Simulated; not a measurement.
# Ge2Sb2Te5 (P-3m1): the gap under strain at three levels, part 3 of 5

Does the cheap functional get the change of gap under strain right for Ge2Sb2Te5 (P-3m1)?

A semilocal functional, HSE06 and G0W0, plane waves, PAW. Known limits of the many-body steps: not at the basis limit; model gap, bands may invert with spin-orbit coupling; mesh may overstate the screening; no spin-orbit coupling; coarse k mesh.

So far. Step 9 (Hydrostatic +0.5 %: HSE06): The gap stands +0.25 eV against PBE. Step 11 (Hydrostatic +1.0 %: PBE): The gap is indirect, with the least direct gap 0.020 eV higher.

## 12. Hydrostatic +1.0 %: G0W0

This step: G0W0 on PBE, plane waves, PAW; PAW set soft_1.

The input, input.yaml:

```yaml
crystal:
  lattice:
    - [4.3370050691, 0.0, 0.0]
    - [-2.1685025345, 3.7559565662, 0.0]
    - [0.0, 0.0, 17.27235946]
  atoms:
    - { symbol: Ge, position: [0.3333333333, 0.6666666667, 0.9006745716] }
    - { symbol: Ge, position: [0.6666666667, 0.3333333333, 0.0993254284] }
    - { symbol: Sb, position: [0.0, 0.0, 0.6877389349] }
    - { symbol: Sb, position: [0.0, 0.0, 0.3122610651] }
    - { symbol: Te, position: [0.0, 0.0, 0.0] }
    - { symbol: Te, position: [0.6666666667, 0.3333333333, 0.8045932636] }
    - { symbol: Te, position: [0.3333333333, 0.6666666667, 0.1954067364] }
    - { symbol: Te, position: [0.3333333333, 0.6666666667, 0.5899588582] }
    - { symbol: Te, position: [0.6666666667, 0.3333333333, 0.4100411418] }
kpoints:
  mp_grid: { grid: [6, 6, 2] }
hamiltonian:
  xc: pbe
  pseudopotentials: { kind: paw, paw: { folder: soft_1 } }
scf:
  occupations: { method: fixed }
gw:
  n_empty_bands: 1027
  ecut_chi: 140.0
  qp_bands: [v3, c3]
  qp_kpoints: band_edges
  screening: { model: contour_deformation }
```

Command:

```console
$ dft run input.yaml --threads 2 --pin off --max-ram 92160MiB --backend cuda --events-out ev --progress --plain --runs-dir out --devices 1 --max-vram 13GiB
```

Numbers of over 12 decimals in the logs are rounded to 6 here.

Output:

```text
GPUs: using 1 of 1 available (devices: 1).
[...]
GPU FFT provider: cuFFT
GPU libraries: cuBLAS 13.8.2, cuFFT 12.4.0, cuSOLVER 12.3.4
Crystal: 9 atoms, lattice volume = 281.360 Å³
Basis set: ecut = 420 eV, 5535 PW (Γ)
Bands: 83, of which v1, the nominal top of the filled ones, is band 69 counted from 1 (68 counted from 0)
Symmetry: 12 space group operations
[...]
k-points: 14 of 72
[...]
12    72      9.9407    -9.4119    -3.4566   -12.7335  0.7409     9.8062     9.8057  root *
[...]
13    69      7.7417   -14.5587     0.7096   -13.4844  0.7357     7.3721     7.3770  root
    13    70     10.2967    -9.9321    -3.5578   -13.3577  0.7292    10.1651    10.1645  root
    13    71     10.2967    -9.9321    -3.5578   -13.3577  0.7292    10.1651    10.1645  root
    13    72     10.5521   -10.1829    -3.7553   -13.8332  0.7196    10.4477    10.4472  root
[key lines of the parts left out:]
SCF converged after 10 iterations
Free energy (F): -56460.363862 eV
Fermi energy:    8.554609 eV
```

The job ended after 4.9 min (1 × NVIDIA H100 80GB HBM3 (shared by 6 runs) with 2 threads of AMD EPYC 7R13 (Zen 3), shared host; peak memory 5.6 GiB).

Numbers from this step:

* bands summed: 1096
* RPA ε∞ on this mesh (eigenvalues): 32.57, 52.43, 52.43
* plane waves in the screening matrix: 1047
* G0W0 gap on the mesh: 0.6172 eV
* k of the valence top: 0, 0, 0
* k of the conduction bottom: 0, 0, 0
* starting gap on the mesh: 0.4589 eV
* least direct G0W0 gap on the computed points: 0.6172 eV

The gap on the mesh goes from 0.46 eV to 0.62 eV, a correction of +0.16 eV. Between the two edge states, bare exchange in place of the xc potential would open the gap by 3.30 eV, and correlation takes back 3.15 eV.

## 13. Hydrostatic +1.0 %: HSE06

This step: DFT, HSE06, plane waves, PAW; PAW set soft_1.

input.yaml, as its differences from that of step 12:

```diff
@@ -17,4 +17,14 @@
   mp_grid: { grid: [6, 6, 2] }
+  band_path:
+    path:
+      - [0.0, 0.0, 0.0]
+      - [0.5, 0.0, 0.0]
+      - [0.33333333, 0.33333333, 0.0]
+      - [0.0, 0.0, 0.5]
+      - [0.5, 0.0, 0.5]
+      - [0.33333333, 0.33333333, 0.5]
+      - [0.066666666, 0.066666666, 0.0]
+    npoints: 1
 hamiltonian:
-  xc: pbe
+  xc: hse06
   pseudopotentials: { kind: paw, paw: { folder: soft_1 } }
@@ -22,7 +32,4 @@
   occupations: { method: fixed }
-gw:
-  n_empty_bands: 1027
-  ecut_chi: 140.0
-  qp_bands: [v3, c3]
-  qp_kpoints: band_edges
-  screening: { model: contour_deformation }
+  n_extra_bands: 7
+output:
+  eigenvalues: true
```

Output:

```text
[...]
GPUs: using 1 of 1 available (devices: 1).
[...]
GPU FFT provider: cuFFT
GPU libraries: cuBLAS 13.8.2, cuFFT 12.4.0, cuSOLVER 12.3.4
Crystal: 9 atoms, lattice volume = 281.360 Å³
Basis set: ecut = 420 eV, 5535 PW (Γ)
Bands: 76, of which v1, the nominal top of the filled ones, is band 69 counted from 1 (68 counted from 0)
Symmetry: 12 space group operations
[...]
k-points: 14 of 72
[...]
Fermi energy:    8.353580 eV
[...]
--- Band table (eV; the first three rows and the last of 14) ---
  k-point 0: bands = [... 65 lower, 7.0294, 7.4367, 7.7291, 8.3536, 9.1150, 9.1150, 9.1402, 9.7172, ... 3 higher]
  k-point 1: bands = [... 65 lower, 6.9734, 7.1766, 7.8663, 8.2784, 9.2470, 9.2470, 9.2823, 9.4949, ... 3 higher]
  k-point 2: bands = [... 65 lower, 7.2794, 7.2885, 7.8168, 8.2407, 9.4304, 9.4946, 10.0460, 10.1056, ... 3 higher]
  k-point 13: bands = [... 65 lower, 6.7002, 7.3014, 7.3014, 7.4191, 10.4691, 10.4691, 10.7724, 10.7893, ... 3 higher]
[key lines of the parts left out:]
Free energy (F): -56492.149006 eV
```

Run time: 1.7 min. Hardware: 1 × NVIDIA H100 80GB HBM3 (shared by 6 runs) with 2 threads; peak memory 2.1 GiB.

Numbers from this step:

```yaml
gap: 0.7020 eV
valence_top_at: Γ
conduction_bottom_at: k = (0.067, 0.067, 0.000)
least_direct_gap: 0.7615 eV
```

The gap stands +0.26 eV against PBE.

## 14. Uniaxial along z +4.0 %: relaxing the ions

This step: DFT, PBE, plane waves, PAW; PAW set soft_1.

The cell differs from the one that the last finished run ended in (a 4.337 → 4.294 Å, b 4.337 → 4.294 Å, c 17.272 → 17.785 Å).

The input, input.yaml:

```yaml
crystal:
  lattice:
    - [4.2940644248, 0.0, 0.0]
    - [-2.1470322124, 3.7187688774, 0.0]
    - [0.0, 0.0, 17.78539984]
  atoms:
    - { symbol: Ge, position: [0.3333333333, 0.6666666667, 0.8998167825] }
    - { symbol: Ge, position: [0.6666666667, 0.3333333333, 0.1001832175] }
    - { symbol: Sb, position: [0.0, 0.0, 0.6846797893] }
    - { symbol: Sb, position: [0.0, 0.0, 0.3153202107] }
    - { symbol: Te, position: [0.0, 0.0, 0.0] }
    - { symbol: Te, position: [0.6666666667, 0.3333333333, 0.8026262036] }
    - { symbol: Te, position: [0.3333333333, 0.6666666667, 0.1973737964] }
    - { symbol: Te, position: [0.3333333333, 0.6666666667, 0.5850722908] }
    - { symbol: Te, position: [0.6666666667, 0.3333333333, 0.4149277092] }
kpoints:
  mp_grid: { grid: [6, 6, 2] }
hamiltonian:
  xc: pbe
  pseudopotentials: { kind: paw, paw: { folder: soft_1 } }
scf:
  occupations: { method: fermi_dirac, width: 0.02 }
relax:
  f_tol: 0.01
```

Output:

```text
GPUs: using 1 of 1 available (devices: 1).
[...]
GPU FFT provider: cuFFT
GPU libraries: cuBLAS 13.8.2, cuFFT 12.4.0, cuSOLVER 12.3.4
Crystal: 9 atoms, lattice volume = 284.009 Å³
Basis set: ecut = 420 eV, 5561 PW (Γ), exchange–correlation on 60×60×240 points (8 copies of the dense FFT grid, shifted against one another)
Bands: 83, of which v1, the nominal top of the filled ones, is band 69 counted from 1 (68 counted from 0)
[...]
- { symbol: Ge, position: [0.333333, 0.666667, 0.902152] }
    - { symbol: Ge, position: [0.666667, 0.333333, 0.097848] }
    - { symbol: Sb, position: [2.4748875291654035e-18, 0, 0.692753] }
    - { symbol: Sb, position: [-2.4748875291654046e-18, 0, 0.307247] }
    - { symbol: Te, position: [0, 0, 0] }
    - { symbol: Te, position: [0.666667, 0.333333, 0.807799] }
    - { symbol: Te, position: [0.333333, 0.666667, 0.192201] }
    - { symbol: Te, position: [0.333333, 0.666667, 0.596986] }
    - { symbol: Te, position: [0.666667, 0.333333, 0.403014] }
[key lines of the parts left out:]
SCF converged after 6 iterations
Free energy (F): -56460.383003 eV
Fermi energy:    8.705761 eV
```

Wall time 12 s (1 × NVIDIA H100 80GB HBM3 (shared by 6 runs) with 2 threads); peak memory 1 GiB.

Step by step:

```
step  energy less that of the first step (eV)  largest force component (eV/Å)
   1                                   0.0000                          0.4035
   2                                  -0.0585                          0.1320
   3                                  -0.0639                          0.0222
   4                                  -0.0645                          0.0024
```

The run keeps the 12 symmetry operations that it works with, so distortions that break them were not tested.

The atoms that moved most (Å):

```
atom     dx     dy      dz  length
 Te8  0.000  0.000   0.212   0.212
 Te9  0.000  0.000  -0.212   0.212
 Sb3  0.000  0.000   0.144   0.144
 Sb4  0.000  0.000  -0.144   0.144
 Te6  0.000  0.000   0.092   0.092
 Te7  0.000  0.000  -0.092   0.092
 Ge1  0.000  0.000   0.042   0.042
 Ge2  0.000  0.000  -0.042   0.042
```

## 15. Uniaxial along z +4.0 %: PBE

The input, input.yaml:

```yaml
crystal:
  lattice:
    - [4.2940644248, 0.0, 0.0]
    - [-2.1470322124, 3.7187688774, 0.0]
    - [0.0, 0.0, 17.78539984]
  atoms:
    - { symbol: Ge, position: [0.3333333333, 0.6666666667, 0.9021521204] }
    - { symbol: Ge, position: [0.6666666667, 0.3333333333, 0.0978478796] }
    - { symbol: Sb, position: [0.0, 0.0, 0.6927529095] }
    - { symbol: Sb, position: [0.0, 0.0, 0.3072470905] }
    - { symbol: Te, position: [0.0, 0.0, 0.0] }
    - { symbol: Te, position: [0.6666666667, 0.3333333333, 0.8077994027] }
    - { symbol: Te, position: [0.3333333333, 0.6666666667, 0.1922005973] }
    - { symbol: Te, position: [0.3333333333, 0.6666666667, 0.5969860143] }
    - { symbol: Te, position: [0.6666666667, 0.3333333333, 0.4030139857] }
kpoints:
  mp_grid: { grid: [6, 6, 2] }
  band_path:
    path:
      - [0.0, 0.0, 0.0]
      - [0.5, 0.0, 0.0]
      - [0.33333333, 0.33333333, 0.0]
      - [0.0, 0.0, 0.5]
      - [0.5, 0.0, 0.5]
      - [0.33333333, 0.33333333, 0.5]
      - [0.066666666, 0.066666666, 0.0]
    npoints: 1
hamiltonian:
  xc: pbe
  pseudopotentials: { kind: paw, paw: { folder: soft_1 } }
scf:
  occupations: { method: fermi_dirac, width: 0.02 }
  n_extra_bands: 7
output:
  eigenvalues: true
  forces: true
  stress: true
  write_density: true
  write_potential: true
  elf: true
  volumetric_format: npy
```

Output:

```text
[...]
GPUs: using 1 of 1 available (devices: 1).
[...]
GPU FFT provider: cuFFT
GPU libraries: cuBLAS 13.8.2, cuFFT 12.4.0, cuSOLVER 12.3.4
Crystal: 9 atoms, lattice volume = 284.009 Å³
Basis set: ecut = 420 eV, 5561 PW (Γ), exchange–correlation on 60×60×240 points (8 copies of the dense FFT grid, shifted against one another)
[...]
k-point 0: bands = [... 65 lower, 7.4065, 7.5936, 7.8329, 8.3664, 9.0229, 9.0756, 9.0756, 9.5417, ... 3 higher]
  k-point 1: bands = [... 65 lower, 7.3778, 7.3778, 8.0090, 8.2708, 9.1095, 9.1468, 9.1468, 9.4250, ... 3 higher]
  k-point 2: bands = [... 65 lower, 7.5553, 7.6054, 7.9610, 8.3509, 9.2590, 9.4010, 9.8795, 9.8857, ... 3 higher]
  k-point 13: bands = [... 65 lower, 6.8329, 7.5075, 7.5075, 7.6376, 10.0347, 10.0347, 10.3275, 10.4767, ... 3 higher]
[key lines of the parts left out:]
SCF converged after 11 iterations
Free energy (F): -56460.383003 eV
Fermi energy:    8.705760 eV
P = ⅓ Tr σ = -0.0554 GPa (-0.554 kbar)
```

Run time: 9.9 s. Hardware: 1 × NVIDIA H100 80GB HBM3 (shared by 6 runs) with 2 threads; peak memory 1.1 GiB; 8.7 s of CPU time.

This step gave:

```yaml
pressure: -0.05543 GPa
gap: 0.6133 eV
valence_top_at: Γ
conduction_bottom_at: k = (0.067, 0.067, 0.000)
least_direct_gap: 0.6565 eV
```

The gap is indirect, with the least direct gap 0.04 eV higher.

## 16. Uniaxial along z +4.0 %: G0W0

This step: G0W0 on PBE, plane waves, PAW; PAW set soft_1.

input.yaml, the sections that differ from step 15:

```yaml
kpoints:
  mp_grid: { grid: [6, 6, 2] }
scf:
  occupations: { method: fixed }
gw:
  n_empty_bands: 1027
  ecut_chi: 140.0
  qp_bands: [v3, c3]
  qp_kpoints: band_edges
  screening: { model: contour_deformation }
# crystal, hamiltonian: as in step 15
# output: removed
```

Output:

```text
GPUs: using 1 of 1 available (devices: 1).
[...]
GPU FFT provider: cuFFT
GPU libraries: cuBLAS 13.8.2, cuFFT 12.4.0, cuSOLVER 12.3.4
Crystal: 9 atoms, lattice volume = 284.009 Å³
Basis set: ecut = 420 eV, 5561 PW (Γ)
Bands: 83, of which v1, the nominal top of the filled ones, is band 69 counted from 1 (68 counted from 0)
Symmetry: 12 space group operations
[...]
k-points: 14 of 72
[...]
1    68      8.0089   -13.8997    -0.2202   -13.8469  0.7518     7.7345     7.7359  root
[...]
13    69      7.6376   -14.5820     0.6977   -13.5092  0.7366     7.2583     7.2626  root
    13    70     10.0347    -9.8512    -3.5005   -13.2288  0.7331     9.9123     9.9118  root
    13    71     10.0347    -9.8512    -3.5005   -13.2288  0.7331     9.9123     9.9118  root
    13    72     10.3275   -10.0755    -3.7029   -13.6817  0.7236    10.2311    10.2307  root
[key lines of the parts left out:]
SCF converged after 12 iterations
Free energy (F): -56460.382992 eV
Fermi energy:    8.366427 eV
```

Elapsed: 2.7 min, on 1 × NVIDIA H100 80GB HBM3 (shared by 6 runs) with 2 threads; peak memory 5.2 GiB.

This step gave:

```
bands summed                                 : 1096
RPA ε∞ on this mesh (eigenvalues)            : 22.38, 41.57, 41.57
plane waves in the screening matrix          : 1037
G0W0 gap on the mesh                         : 0.8223 eV
k of the valence top                         : 0, 0, 0
k of the conduction bottom                   : 0, 0, 0
starting gap on the mesh                     : 0.6565 eV
least direct G0W0 gap on the computed points : 0.8223 eV
```

The gap on the mesh goes from 0.66 eV to 0.82 eV, a correction of +0.17 eV. Between the two edge states, bare exchange in place of the xc potential would open the gap by 3.30 eV, and correlation takes back 3.13 eV. The start differs from the 0.61 eV found before because this mesh misses an edge.

## 17. Uniaxial along z +4.0 %: HSE06

This step: DFT, HSE06, plane waves, PAW; PAW set soft_1.

input.yaml, as its differences from that of step 16:

```diff
@@ -17,4 +17,14 @@
   mp_grid: { grid: [6, 6, 2] }
+  band_path:
+    path:
+      - [0.0, 0.0, 0.0]
+      - [0.5, 0.0, 0.0]
+      - [0.33333333, 0.33333333, 0.0]
+      - [0.0, 0.0, 0.5]
+      - [0.5, 0.0, 0.5]
+      - [0.33333333, 0.33333333, 0.5]
+      - [0.066666666, 0.066666666, 0.0]
+    npoints: 1
 hamiltonian:
-  xc: pbe
+  xc: hse06
   pseudopotentials: { kind: paw, paw: { folder: soft_1 } }
@@ -22,7 +32,4 @@
   occupations: { method: fixed }
-gw:
-  n_empty_bands: 1027
-  ecut_chi: 140.0
-  qp_bands: [v3, c3]
-  qp_kpoints: band_edges
-  screening: { model: contour_deformation }
+  n_extra_bands: 7
+output:
+  eigenvalues: true
```

Output:

```text
[...]
GPUs: using 1 of 1 available (devices: 1).
[...]
GPU FFT provider: cuFFT
GPU libraries: cuBLAS 13.8.2, cuFFT 12.4.0, cuSOLVER 12.3.4
Crystal: 9 atoms, lattice volume = 284.009 Å³
Basis set: ecut = 420 eV, 5561 PW (Γ)
Bands: 76, of which v1, the nominal top of the filled ones, is band 69 counted from 1 (68 counted from 0)
Symmetry: 12 space group operations
[...]
k-points: 14 of 72
[...]
Fermi energy:    8.194982 eV
[...]
--- Band table (eV; the first three rows and the last of 14) ---
  k-point 0: bands = [... 65 lower, 6.9867, 7.4224, 7.6073, 8.1950, 9.1168, 9.1168, 9.1662, 9.6165, ... 3 higher]
  k-point 1: bands = [... 65 lower, 6.9587, 7.0702, 7.8761, 8.0773, 9.1931, 9.1931, 9.2558, 9.4893, ... 3 higher]
  k-point 2: bands = [... 65 lower, 7.2069, 7.2784, 7.6909, 8.1328, 9.3951, 9.4752, 9.9900, 10.0402, ... 3 higher]
  k-point 13: bands = [... 65 lower, 6.4486, 7.1974, 7.1974, 7.3135, 10.1981, 10.1981, 10.5387, 10.6703, ... 3 higher]
[key lines of the parts left out:]
Free energy (F): -56492.194521 eV
```

Elapsed: 1.8 min, on 1 × NVIDIA H100 80GB HBM3 (shared by 6 runs) with 2 threads; peak memory 2.3 GiB; 2.7 min of CPU time.

This step gave:

* gap: 0.8540 eV
* valence top at: Γ
* conduction bottom at: k = (0.067, 0.067, 0.000)
* least direct gap: 0.9218 eV

The gap stands +0.24 eV against PBE.

## 18. Biaxial in xy +1.5 %: relaxing the ions

This step: DFT, PBE, plane waves, PAW; PAW set soft_1.

The cell differs from the one that the last finished run ended in (a 4.294 → 4.358 Å, b 4.294 → 4.358 Å, c 17.785 → 17.101 Å).

The input, input.yaml:

```yaml
crystal:
  lattice:
    - [4.3584753912, 0.0, 0.0]
    - [-2.1792376956, 3.7745504105, 0.0]
    - [0.0, 0.0, 17.101346]
  atoms:
    - { symbol: Ge, position: [0.3333333333, 0.6666666667, 0.8998167825] }
    - { symbol: Ge, position: [0.6666666667, 0.3333333333, 0.1001832175] }
    - { symbol: Sb, position: [0.0, 0.0, 0.6846797893] }
    - { symbol: Sb, position: [0.0, 0.0, 0.3153202107] }
    - { symbol: Te, position: [0.0, 0.0, 0.0] }
    - { symbol: Te, position: [0.6666666667, 0.3333333333, 0.8026262036] }
    - { symbol: Te, position: [0.3333333333, 0.6666666667, 0.1973737964] }
    - { symbol: Te, position: [0.3333333333, 0.6666666667, 0.5850722908] }
    - { symbol: Te, position: [0.6666666667, 0.3333333333, 0.4149277092] }
kpoints:
  mp_grid: { grid: [6, 6, 2] }
hamiltonian:
  xc: pbe
  pseudopotentials: { kind: paw, paw: { folder: soft_1 } }
scf:
  occupations: { method: fermi_dirac, width: 0.02 }
relax:
  f_tol: 0.01
```

Output:

```text
GPUs: using 1 of 1 available (devices: 1).
[...]
GPU FFT provider: cuFFT
GPU libraries: cuBLAS 13.8.2, cuFFT 12.4.0, cuSOLVER 12.3.4
Crystal: 9 atoms, lattice volume = 281.339 Å³
Basis set: ecut = 420 eV, 5547 PW (Γ), exchange–correlation on 60×60×240 points (8 copies of the dense FFT grid, shifted against one another)
Bands: 83, of which v1, the nominal top of the filled ones, is band 69 counted from 1 (68 counted from 0)
[...]
- { symbol: Ge, position: [0.333333, 0.666667, 0.900099] }
    - { symbol: Ge, position: [0.666667, 0.333333, 0.099901] }
    - { symbol: Sb, position: [6.517238823914225e-19, 0, 0.686176] }
    - { symbol: Sb, position: [-6.517238823914225e-19, 0, 0.313824] }
    - { symbol: Te, position: [0, 0, 0] }
    - { symbol: Te, position: [0.666667, 0.333333, 0.803453] }
    - { symbol: Te, position: [0.333333, 0.666667, 0.196547] }
    - { symbol: Te, position: [0.333333, 0.666667, 0.587961] }
    - { symbol: Te, position: [0.666667, 0.333333, 0.412039] }
[key lines of the parts left out:]
SCF converged after 6 iterations
Free energy (F): -56460.344319 eV
Fermi energy:    8.759483 eV
```

The job ended after 18 s (1 × NVIDIA H100 80GB HBM3 (shared by 6 runs) with 2 threads; peak memory 1 GiB).

Relaxation path:

```
step  energy less that of the first step (eV)  largest force component (eV/Å)
   1                                   0.0000                          0.1375
   2                                  -0.0043                          0.0513
   3                                  -0.0049                          0.0119
   4                                  -0.0051                          0.0037
```

Forces are held to the 12 operations that the run works with; a distortion that breaks them can't arise in this run.

The atoms that moved most (Å):

```
atom     dx     dy      dz  length
 Te8  0.000  0.000   0.049   0.049
 Te9  0.000  0.000  -0.049   0.049
 Sb3  0.000  0.000   0.026   0.026
 Sb4  0.000  0.000  -0.026   0.026
 Te6  0.000  0.000   0.014   0.014
 Te7  0.000  0.000  -0.014   0.014
```

[end of part 3 of 5]

[Paths, hosts, dates, memory and timing lines, banners, echoed tables and standing remarks are left out of the program output.]

[Logs are printed without paths, hosts, clocks, repeated set-up lines and the standing remarks that a program may print on its own settings, such as how far it seeks lower states.]

[Runs of the session that timed out or met a known fault of the program may be left out.]

[Cells called generated may have been cut or substituted from an entry of the Crystallography Open Database or the Materials Project.]

[Hosts, paths, dates, database ids (printed as entryN), source tags and the programs' standing remarks are cut or masked in the printed files.]
